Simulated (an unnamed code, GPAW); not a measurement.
## 2H-MoSTe bilayer, 3R (AB) in an electric field

How does 2H-MoSTe bilayer, 3R (AB) screen a perpendicular field?

Method: unnamed-code plane waves; layer without images along its normal, relaxation of atoms and in-plane cell, with D3(BJ) dispersion, in the first sound run; inputs show where later runs differ, in GPAW 26.7.0 and the unnamed code.

### Step 1. The starting structure

The cell holds 6 atoms: 2 Te, 2 Mo and 2 S. Its edges and angles: a = 3.365 Å, b = 3.365 Å, c = 28.149 Å, α = 90.0°, β = 90.0°, γ = 120.0°. Regions: layer 1: 2H-MoSTe, 3 atoms (1 Te, 1 Mo and 1 S); layer 2: 2H-MoSTe, 3 atoms (1 Te, 1 Mo and 1 S). Vacuum lies along c.

### Step 2. Relaxation

The atoms are relaxed first, since the surface dipole, and with it the work function, follows the positions of the outer layers.

File input.yaml:

```yaml
crystal:
  lattice:
    - [3.365, 0.0, 0.0]
    - [-1.6825, 2.9141754837, 0.0]
    - [0.0, 0.0, 28.1487031082]
  atoms:
    - { symbol: Te, position: [0.3333333333, 0.6666666667, 0.3197305384] }
    - { symbol: Mo, position: [0.0, 0.0, 0.3906696655] }
    - { symbol: S, position: [0.3333333333, 0.6666666667, 0.4440471558] }
    - { symbol: Te, position: [0.6666666667, 0.3333333333, 0.5559528442] }
    - { symbol: Mo, position: [0.3333333333, 0.6666666667, 0.6268919713] }
    - { symbol: S, position: [0.6666666667, 0.3333333333, 0.6802694616] }
  periodic: [true, true, false]
kpoints:
  mp_grid: { grid: [9, 9, 1] }
hamiltonian:
  xc: pbe
  dispersion: d3bj
scf:
  occupations: { method: fermi_dirac, width: 0.05 }
relax:
  f_tol: 0.01
  max_steps: 90
  cell: {}
```

Command:

```console
> dft run input.yaml --threads 4 --pin off --max-ram 8192MiB --backend cpu --events-out ev --progress --plain --runs-dir out
```

Numbers of over 12 decimals in the logs are rounded to 6 here.

Output:

```text
Warning: crystal.periodic: the lattice vector that does not repeat stood 0.000° off the slab's normal, 28.149 Å along it as the deck builds it. The run solves the slab on a vector along the normal, 44.097 Å long, with every atom where it was (on the deck's vector they left 18.00 Å outside them, and the widest stretch free of ions among them is 3.15 Å). A fractional position that the run reports is one of the run's ce [...]
crystal.periodic: the lattice vector that does not repeat stood 0.000° off the slab's normal, 28.149 Å along it as the deck builds it. The run solves the slab on a vector along the normal, 44.097 Å long, with every atom where it was (on the deck's vector they left 18.00 Å outside them, and the widest stretch free of ions among them is 3.15 Å). A fractional position that the run reports is one of the run's cell, which [...]
Engine: dft, x86_64-unknown-linux-gnu
Pseudopotentials: kind: paw
Pseudopotential: Te, paw, valence charge 16, recommended cutoff 420 eV (normal), Te.paw
Pseudopotential: Mo, paw, valence charge 14, recommended cutoff 420 eV (normal), Mo.paw
Pseudopotential: S, paw, valence charge 6, recommended cutoff 420 eV (normal), S.paw
Functional definition: PBE
  parameter kappa = 0.804
  parameter beta = 0.066725
  exchange = pbe_x(kappa = kappa, mu = beta*pi^2/3)
  correlation = pbe_c(beta = beta)
Crystal: 6 atoms, lattice volume = 432.428 Å³
Basis set: ecut = 420 eV, 8511 PW (Γ), exchange–correlation on 48×48×600 points (8 copies of the dense FFT grid, shifted against one another)
Bands: 44, of which v1, the nominal top of the filled ones, is band 36 counted from 1 (35 counted from 0)
Symmetry: 6 space group operations
Space group: P3m1 (ITA 156), of the structure as read, at distance tolerance 7.6e-5 Å
k-points: 12 of 81 (time reversal used)
Non-local potential: Te, projectors of the file, l = 0: 2, l = 1: 2, l = 2: 2, l = 3: 2
Non-local potential: Mo, projectors of the file, l = 0: 3, l = 1: 2, l = 2: 2, l = 3: 1
Non-local potential: S, projectors of the file, l = 0: 2, l = 1: 2, l = 2: 2
PAW form: soft (Blöchl's): semilocal exchange-correlation on the pseudo side does not see the compensation charge
PAW one-centre angular grid: Te, 590 points (default); XC on 64 Gauss nodes
PAW one-centre angular grid: Mo, 590 points (default); XC on 64 Gauss nodes
PAW one-centre angular grid: S, 110 points (default); XC on 64 Gauss nodes
Initial density: superposition of atomic densities (neutral atoms: chi_scale 0, normalization atom), corrected by the library's trained network
Initial wavefunctions: pseudopotential atomic-orbital guess
Functional: x = pbe(κ = 0.804, μ = 0.219515), c = pbe(β = 0.066725)
SCF iter   1: F=—  HF=-25681.509594 eV  |F-HF|=—  |Δ(HF+E_count)|=         —  Δρ=3.45e-3  dr2=5.97e-1  ethr=1.77e-3  ⟨swp⟩=17.7  Hψ=3620  notcnv=0
preconditioner: auto → Resta (q_TF=auto, 2.024 Å⁻¹)  ε∞=3.2  [insulator: Δε(μ)=0.663 eV  Ē_g=7.150 eV  σ=0.050 eV  W_gap=0.99  n_scr=28 (ndim 8)  ℏωp=10.7 eV  f_vac=0.684  D(μ)=0.01/eV (n_scr^D=0)  ε∞_Penn≈3.2  vacuum switching on, ρ_ref=3.7e-3 e/Å³]
SCF iter   2: F=—  HF=-25681.722039 eV  |F-HF|=—  |Δ(HF+E_count)|=   2.12e-1  Δρ=1.40e-2  dr2=3.28e1  ethr=8.29e-4  ⟨swp⟩=4.1  Hψ=970  notcnv=0  defer=9  recentre
preconditioner: auto → LDOS  [metal: Δε(μ)=0.039 eV  Ē_g=7.139 eV  σ=0.050 eV  W_gap=0.19  n_scr=28 (ndim 8)  ℏωp=10.7 eV  f_vac=0.685  D(μ)=8.14/eV (n_scr^D=24)  β→1.0]
SCF iter   3: F=—  HF=-25681.505794 eV  |F-HF|=—  |Δ(HF+E_count)|=   2.16e-1  Δρ=3.00e-3  dr2=5.12e-1  ethr=8.29e-4  ⟨swp⟩=3.9  Hψ=888  notcnv=0  defer=8
SCF iter   4: F=—  HF=-25681.491633 eV  |F-HF|=—  |Δ(HF+E_count)|=   1.42e-2  Δρ=2.62e-3  dr2=3.82e-1  ethr=7.11e-4  ⟨swp⟩=2.3  Hψ=722  notcnv=0  defer=2
SCF iter   5: F=—  HF=-25681.476319 eV  |F-HF|=—  |Δ(HF+E_count)|=   1.53e-2  Δρ=2.01e-3  dr2=2.21e-1  ethr=5.31e-4  ⟨swp⟩=1.7  Hψ=576  notcnv=0  defer=3
SCF iter   6: F=—  HF=-25681.457039 eV  |F-HF|=—  |Δ(HF+E_count)|=   1.93e-2  Δρ=1.31e-3  dr2=2.56e-2  ethr=3.08e-4  ⟨swp⟩=3.2  Hψ=873  notcnv=0  defer=8
SCF iter   7: F=—  HF=-25681.629265 eV  |F-HF|=—  |Δ(HF+E_count)|=   1.72e-1  Δρ=1.10e-2  dr2=2.49e1  ethr=3.56e-5  ⟨swp⟩=3.8  Hψ=1106  notcnv=0  defer=12  recentre
SCF iter   8: F=—  HF=-25681.485980 eV  |F-HF|=—  |Δ(HF+E_count)|=   1.43e-1  Δρ=3.31e-3  dr2=2.27e0  ethr=3.56e-5  ⟨swp⟩=2.9  Hψ=843  notcnv=0  defer=14
SCF iter   9: F=—  HF=-25681.461066 eV  |F-HF|=—  |Δ(HF+E_count)|=   2.49e-2  Δρ=8.66e-4  dr2=1.75e-1  ethr=3.56e-5  ⟨swp⟩=1.8  Hψ=635  notcnv=0  defer=10
SCF iter  10: F=—  HF=-25681.461016 eV  |F-HF|=—  |Δ(HF+E_count)|=   5.05e-5  Δρ=9.28e-4  dr2=1.97e-1  ethr=3.56e-5  ⟨swp⟩=1.2  Hψ=568  notcnv=0  defer=10
SCF iter  11: F=—  HF=-25681.457615 eV  |F-HF|=—  |Δ(HF+E_count)|=   3.40e-3  Δρ=2.28e-4  dr2=1.16e-2  ethr=3.56e-5  ⟨swp⟩=1.5  Hψ=546  notcnv=0  defer=10
SCF iter  12: F=—  HF=-25681.457625 eV  |F-HF|=—  |Δ(HF+E_count)|=   1.05e-5  Δρ=1.99e-4  dr2=7.02e-3  ethr=1.61e-5  ⟨swp⟩=1.4  Hψ=606  notcnv=0  defer=10
SCF iter  13: F=—  HF=-25681.457554 eV  |F-HF|=—  |Δ(HF+E_count)|=   7.11e-5  Δρ=1.45e-4  dr2=3.64e-3  ethr=9.75e-6  ⟨swp⟩=1.3  Hψ=554  notcnv=0  defer=10
SCF iter  14: F=—  HF=-25681.457516 eV  |F-HF|=—  |Δ(HF+E_count)|=   3.82e-5  Δρ=1.05e-4  dr2=2.09e-3  ethr=5.05e-6  ⟨swp⟩=1.3  Hψ=547  notcnv=0  defer=10
SCF iter  15: F=—  HF=-25681.457454 eV  |F-HF|=—  |Δ(HF+E_count)|=   6.17e-5  Δρ=6.43e-5  dr2=1.19e-4  ethr=2.90e-6  ⟨swp⟩=1.5  Hψ=560  notcnv=0  defer=10
SCF iter  16: F=—  HF=-25681.457456 eV  |F-HF|=—  |Δ(HF+E_count)|=   2.07e-6  Δρ=4.09e-5  dr2=4.51e-5  ethr=1.65e-7  ⟨swp⟩=2.8  Hψ=770  notcnv=0  defer=10
SCF iter  17: F=—  HF=-25681.457218 eV  |F-HF|=—  |Δ(HF+E_count)|=   2.38e-4  Δρ=1.84e-5  dr2=8.90e-6  ethr=6.27e-8  ⟨swp⟩=2.2  Hψ=570  notcnv=0  defer=10
SCF iter  18: F=—  HF=-25681.457219 eV  |F-HF|=—  |Δ(HF+E_count)|=   1.32e-7  Δρ=6.18e-6  dr2=1.20e-6  ethr=1.24e-8  ⟨swp⟩=2.7  Hψ=781  notcnv=0  defer=9
SCF iter  19: F=—  HF=-25681.457218 eV  |F-HF|=—  |Δ(HF+E_count)|=   8.66e-8  Δρ=2.63e-6  dr2=1.25e-7  ethr=1.67e-9  ⟨swp⟩=2.3  Hψ=698  notcnv=0  defer=9
SCF iter  20: F=-25681.457218 eV  HF=-25681.457218 eV  |F-HF|=5.22e-8  |Δ(HF+E_count)|=   5.85e-9  Δρ=1.37e-6  dr2=6.38e-8  ethr=1.39e-10  ⟨swp⟩=7.0  Hψ=2202  notcnv=0
SCF 1 converged in 20 iterations: F = -25681.457218 eV  dr2 = 6.38e-8
  greatest PAW one-centre occupation: 0.998 electrons in one spin orbital (limit 2), on the Mo atom at site 4 (counted from 0), in its partial waves of l = 0
[...]
SCF iter   7: F=—  HF=-25681.621026 eV  |F-HF|=—  |Δ(HF+E_count)|=   5.08e-6  Δρ=3.69e-5  dr2=1.37e-5  ethr=2.11e-7  ⟨swp⟩=3.2  Hψ=913  notcnv=0  defer=14
SCF iter   8: F=—  HF=-25681.621010 eV  |F-HF|=—  |Δ(HF+E_count)|=   1.54e-5  Δρ=1.54e-5  dr2=1.21e-6  ethr=1.90e-8  ⟨swp⟩=3.1  Hψ=899  notcnv=0  defer=14
SCF iter   9: F=—  HF=-25681.620786 eV  |F-HF|=—  |Δ(HF+E_count)|=   2.25e-4  Δρ=6.22e-6  dr2=3.74e-7  ethr=1.69e-9  ⟨swp⟩=3.5  Hψ=1178  notcnv=0  defer=14
SCF iter  10: F=—  HF=-25681.620786 eV  |F-HF|=—  |Δ(HF+E_count)|=   2.94e-7  Δρ=2.89e-6  dr2=5.79e-8  ethr=5.20e-10  ⟨swp⟩=2.6  Hψ=755  notcnv=0  defer=14
SCF iter  11: F=—  HF=-25681.620786 eV  |F-HF|=—  |Δ(HF+E_count)|=   1.08e-7  Δρ=1.06e-6  dr2=1.55e-8  ethr=8.05e-11  ⟨swp⟩=3.6  Hψ=1100  notcnv=0  defer=14
SCF iter  12: F=—  HF=-25681.620786 eV  |F-HF|=—  |Δ(HF+E_count)|=   3.04e-8  Δρ=4.27e-7  dr2=6.47e-10  ethr=2.15e-11  ⟨swp⟩=3.0  Hψ=787  notcnv=0  defer=14
SCF iter  13: F=—  HF=-25681.620786 eV  |F-HF|=—  |Δ(HF+E_count)|=   6.79e-9  Δρ=2.11e-7  dr2=4.31e-10  ethr=1.00e-12  ⟨swp⟩=3.8  Hψ=1203  notcnv=0  defer=14
SCF iter  14: F=—  HF=-25681.620786 eV  |F-HF|=—  |Δ(HF+E_count)|=  9.42e-10  Δρ=1.41e-7  dr2=4.24e-10  ethr=1.00e-12  ⟨swp⟩=2.5  Hψ=695  notcnv=0  defer=14
SCF iter  15: F=—  HF=-25681.620786 eV  |F-HF|=—  |Δ(HF+E_count)|=  4.73e-11  Δρ=6.86e-8  dr2=4.60e-11  ethr=1.00e-12  ⟨swp⟩=2.1  Hψ=635  notcnv=0  defer=14
SCF iter  16: F=-25681.620786 eV  HF=-25681.620786 eV  |F-HF|=5.46e-11  |Δ(HF+E_count)|=  4.73e-11  Δρ=2.47e-8  dr2=4.64e-12  ethr=1.00e-12  ⟨swp⟩=10.0  Hψ=3165  notcnv=0
SCF 3 converged in 16 iterations: F = -25681.620786 eV  dr2 = 4.64e-12
relax step   3: F+E_penalty+E_count = -25681.62078634 eV  Δ(F+E_penalty+E_count) = -1.636e-1 eV  max|allowed force component| = 2.967e-1 eV/Å  Δτ_max = 0.0935 Å  P = -1.339 N/m  Ω = 423.024 Å³  energy of the carried Pulay correction = +4.426e-4 eV  fix = [c, alpha, beta]  reactions: c +0.000 N/m  (16 SCF iters, accepted)
[...]
relax step   4: F+E_penalty+E_count = -25681.63678436 eV  Δ(F+E_penalty+E_count) = -1.600e-2 eV  max|allowed force component| = 3.803e-2 eV/Å  Δτ_max = 0.0962 Å  P = -0.012 N/m  Ω = 422.987 Å³  energy of the carried Pulay correction = +4.443e-4 eV  fix = [c, alpha, beta]  reactions: c -0.000 N/m  (9 SCF iters, dr2 threshold 6.00e-7 eV, accepted)
[...]
relax step   5: F+E_penalty+E_count = -25681.63723839 eV  Δ(F+E_penalty+E_count) = -4.540e-4 eV  max|allowed force component| = 2.234e-2 eV/Å  Δτ_max = 0.0099 Å  P = -0.032 N/m  Ω = 422.911 Å³  energy of the carried Pulay correction = +4.479e-4 eV  fix = [c, alpha, beta]  reactions: c -0.000 N/m  (8 SCF iters, dr2 threshold 9.04e-8 eV, accepted)
[...]
relax step   6: F+E_penalty+E_count = -25681.63743728 eV  Δ(F+E_penalty+E_count) = -1.989e-4 eV  max|allowed force component| = 7.161e-3 eV/Å  Δτ_max = 0.0126 Å  P = -0.007 N/m  Ω = 422.732 Å³  energy of the carried Pulay correction = +4.564e-4 eV  fix = [c, alpha, beta]  reactions: c -0.000 N/m  (9 SCF iters, dr2 threshold 3.12e-8 eV, accepted)
Initial wavefunctions: pseudopotential atomic-orbital guess (no wavefunctions were taken with the density)
iter 1 solved again at ethr=8.90e-8 eV; its pass at ethr=3.10e-3 eV (dr2=6.41e-5 eV) is discarded
SCF iter   1: F=—  HF=-25681.637189 eV  |F-HF|=—  |Δ(HF+E_count)|=         —  Δρ=1.74e-5  dr2=1.78e-7  ethr=8.90e-8  ⟨swp⟩=6.5  Hψ=6270  notcnv=0
preconditioner: auto → LDOS  [insulator: Δε(μ)=0.186 eV  Ē_g=7.457 eV  σ=0.050 eV  W_gap=0.66  n_scr=28 (ndim 8)  ℏωp=10.8 eV  f_vac=0.693  D(μ)=0.46/eV (n_scr^D=6)  ε∞_Penn≈3.1  β→1.0]
SCF iter   2: F=—  HF=-25681.636945 eV  |F-HF|=—  |Δ(HF+E_count)|=   2.44e-4  Δρ=3.33e-6  dr2=5.91e-8  ethr=2.48e-10  ⟨swp⟩=4.4  Hψ=1606  notcnv=0
SCF iter   3: F=—  HF=-25681.636945 eV  |F-HF|=—  |Δ(HF+E_count)|=   2.65e-9  Δρ=2.71e-6  dr2=2.40e-7  ethr=8.21e-11  ⟨swp⟩=3.0  Hψ=1107  notcnv=0  recentre
SCF iter   4: F=—  HF=-25681.636945 eV  |F-HF|=—  |Δ(HF+E_count)|=   1.36e-8  Δρ=1.68e-6  dr2=6.72e-8  ethr=8.21e-11  ⟨swp⟩=2.8  Hψ=1028  notcnv=0
SCF iter   5: F=—  HF=-25681.636945 eV  |F-HF|=—  |Δ(HF+E_count)|=   5.69e-9  Δρ=4.51e-7  dr2=4.47e-9  ethr=8.21e-11  ⟨swp⟩=2.6  Hψ=721  notcnv=0
SCF iter   6: F=—  HF=-25681.636945 eV  |F-HF|=—  |Δ(HF+E_count)|=  2.62e-10  Δρ=1.72e-7  dr2=1.19e-10  ethr=6.20e-12  ⟨swp⟩=3.2  Hψ=942  notcnv=0
SCF iter   7: F=—  HF=-25681.636945 eV  |F-HF|=—  |Δ(HF+E_count)|=  5.09e-11  Δρ=5.87e-8  dr2=2.67e-11  ethr=1.00e-12  ⟨swp⟩=2.2  Hψ=848  notcnv=0
SCF iter   8: F=-25681.636945 eV  HF=-25681.636945 eV  |F-HF|=1.24e-10  |Δ(HF+E_count)|=  9.46e-11  Δρ=1.61e-8  dr2=1.66e-12  ethr=1.00e-12  ⟨swp⟩=10.3  Hψ=3353  notcnv=0
SCF 7 converged in 8 iterations: F = -25681.636945 eV  dr2 = 1.66e-12
relax step   7: F+E_penalty+E_count = -25681.63694480 eV  Δ(F+E_penalty+E_count) = +4.925e-4 eV  max|allowed force component| = 7.170e-3 eV/Å  Δτ_max = 0.0000 Å  P = -0.004 N/m  Ω = 422.732 Å³  fix = [c, alpha, beta]  reactions: c -0.000 N/m  stress off target by 4.19e-3 N/m on what of the cell is left free  SCF on the basis re-selected at this cell (its energy is not comparable with the rows above)  (8 SCF iters)
basis re-selected at this cell: Δ(F+E_penalty+E_count) = +4.925e-4 eV, ΔP = +0.002 N/m vs the last step (what re-selecting the basis moved, of the pressure what is left beyond the Pulay correction that the steps carried, after the strain that the cell walked since its last selection, with what the two solves' SCF thresholds leave and, on support functions, any second-order correction that the steps lacked; it is no m [...]
SCF converged after 8 iterations
Free energy (F): -25681.636945 eV
Harris-Foulkes:  -25681.636945 eV  (|F-HF|=1.24e-10)
Internal energy: -25681.631859 eV  (E = F + TS)
E sigma→0 (E₀):  -25681.634402 eV
Entropy (-TS):   -0.005086 eV (-0.848 meV/atom)
Fermi energy:    -4.586275 eV
--- Per-component energies (eV) ---
  E_band       = -1948.571974
  E_kinetic    = 1461.494694
  E_local      = -349432.175209  (includes V_loc(G=0)·N_el)
  E_nonlocal   = -277.114828
  E_hartree    = 174100.826548
  E_xc         = -811.842119
  E_vxc        = -844.074933  (∫ρ·V_xc dr)
  E_paw        = -16928.430460  (= ΣΔE_a)
  E_vpaw       = -1058.354765  (= ΣTr[D̂ρ^β])
  E_aug_tail   = -0.000292  (compensation charges beyond the density's cutoff)
  E_ewald      = 166208.193306
  E_disp       = -2.583499  (pairwise vdW)
  E_smearing   = -0.005086  (= −TS)
  E_closure    = -0.000000  (closes the sum)
  Σ components = -25681.636945   (vs F -25681.636945, Δ=0.00e0)
--- Forces (eV/Å), atoms counted from 1 ---
  atom   1  Te     0.00000000    -0.00000000    -0.00144864
  atom   2  Mo     0.00000000     0.00000000     0.00060672
  atom   3  S      0.00000000    -0.00000000     0.00004520
  atom   4  Te     0.00000000    -0.00000000    -0.00181628
  atom   5  Mo     0.00000000     0.00000000     0.00717017
  atom   6  S      0.00000000    -0.00000000    -0.00455653
  max |Σ_I F_I| component: 6.43e-7 eV/Å
--- 2D stress c σ (N/m, compression-positive) ---
       -0.004191       0.000000       0.000000
        0.000000      -0.004191      -0.000000
        0.000000      -0.000000      -0.000000
  P = ½ c Tr σ = -0.0042 N/m
--- Relaxed structure (6 steps of the walk, 5 accepted, 1 SCFs on fresh bases) ---
  F+E_penalty+E_count = -25681.63694480 eV   max|allowed force component| = 7.170e-3 eV/Å   (the final SCF, on the basis selected at the relaxed cell)
  cell:  # Å, volume = 422.7319 Å³
    - [3.327060, 0, 0]
    - [-1.663530, 2.881319, 0]
    - [0, 0, 44.097406]
  atoms:
    - { symbol: Te, position: [0.333333, 0.666667, 0.208810] }
    - { symbol: Mo, position: [5.551115123125782e-17, 1.2335811385352247e-17, 0.252153] }
    - { symbol: S, position: [0.333333, 0.666667, 0.285601] }
    - { symbol: Te, position: [0.666667, 0.333333, 0.353171] }
    - { symbol: Mo, position: [0.333333, 0.666667, 0.396508] }
    - { symbol: S, position: [0.666667, 0.333333, 0.429958] }
```

It took 23 s on 4 threads of Intel Xeon 6975P-C (Granite Rapids), shared host; peak memory 0.97 GiB; 85 s of CPU time.

The steps of the relaxation:

```csv
step,energy less that of the first step (eV),largest force component (eV/Å),volume (Å³)
1,0.0000,1.1211,432.43
2,0.1798,2.4166,422.12
3,-0.1636,0.2967,423.02
4,-0.1796,0.0380,422.99
5,-0.1800,0.0223,422.91
6,-0.1802,0.0072,422.73
7*,-0.1797,0.0072,422.73
```

Relaxation steps marked * repeat the geometry before them on a plane-wave basis chosen anew for their cell, so energy and pressure can jump there. Relaxation step 2 was tried and not accepted.

The run keeps the 6 symmetry operations that it works with, so distortions that break them were not tested.

```csv
cell as run,before,after,change
a (Å),3.365,3.327,-1.1 %
b (Å),3.365,3.327,-1.1 %
```

The atoms that moved most (Å, along periodic axes as changes of fractional coordinates times the final cell, across vacuum about the mean position):

```csv
atom,dx,dy,dz,length
Te1,0.000,0.000,0.208,0.208
S6,0.000,0.000,-0.189,0.189
Mo5,0.000,0.000,-0.161,0.161
Mo2,0.000,0.000,0.122,0.122
S3,0.000,0.000,0.095,0.095
Te4,0.000,0.000,-0.075,0.075
```

The relaxed structure:

```xyz
6
Lattice="3.3271 0.0000 0.0000 -1.6635 2.8813 0.0000 0.0000 0.0000 44.0974" Properties=species:S:1:pos:R:3
Te    0.0000    1.9209    9.2080
Mo    0.0000    0.0000   11.1193
S     0.0000    1.9209   12.5943
Te    1.6635    0.9604   15.5739
Mo    0.0000    1.9209   17.4850
S     1.6635    0.9604   18.9600
```

Numbers from this step:

```
free energy         : -25681.6369 eV
smearing term TS    : 0.005086 eV
gap by band count   : 0.1862 eV
symmetry operations : 6
```

The relaxation lowered the energy of the cell by 0.180 eV.

[end of part 1 of 2]

[Logs are printed without paths, hosts, clocks, repeated set-up lines and the standing remarks that a program may print on its own settings, such as how far it seeks lower states.]

[Hosts, paths, dates, database ids (printed as entryN), source tags and the programs' standing remarks are cut or masked in the printed files.]
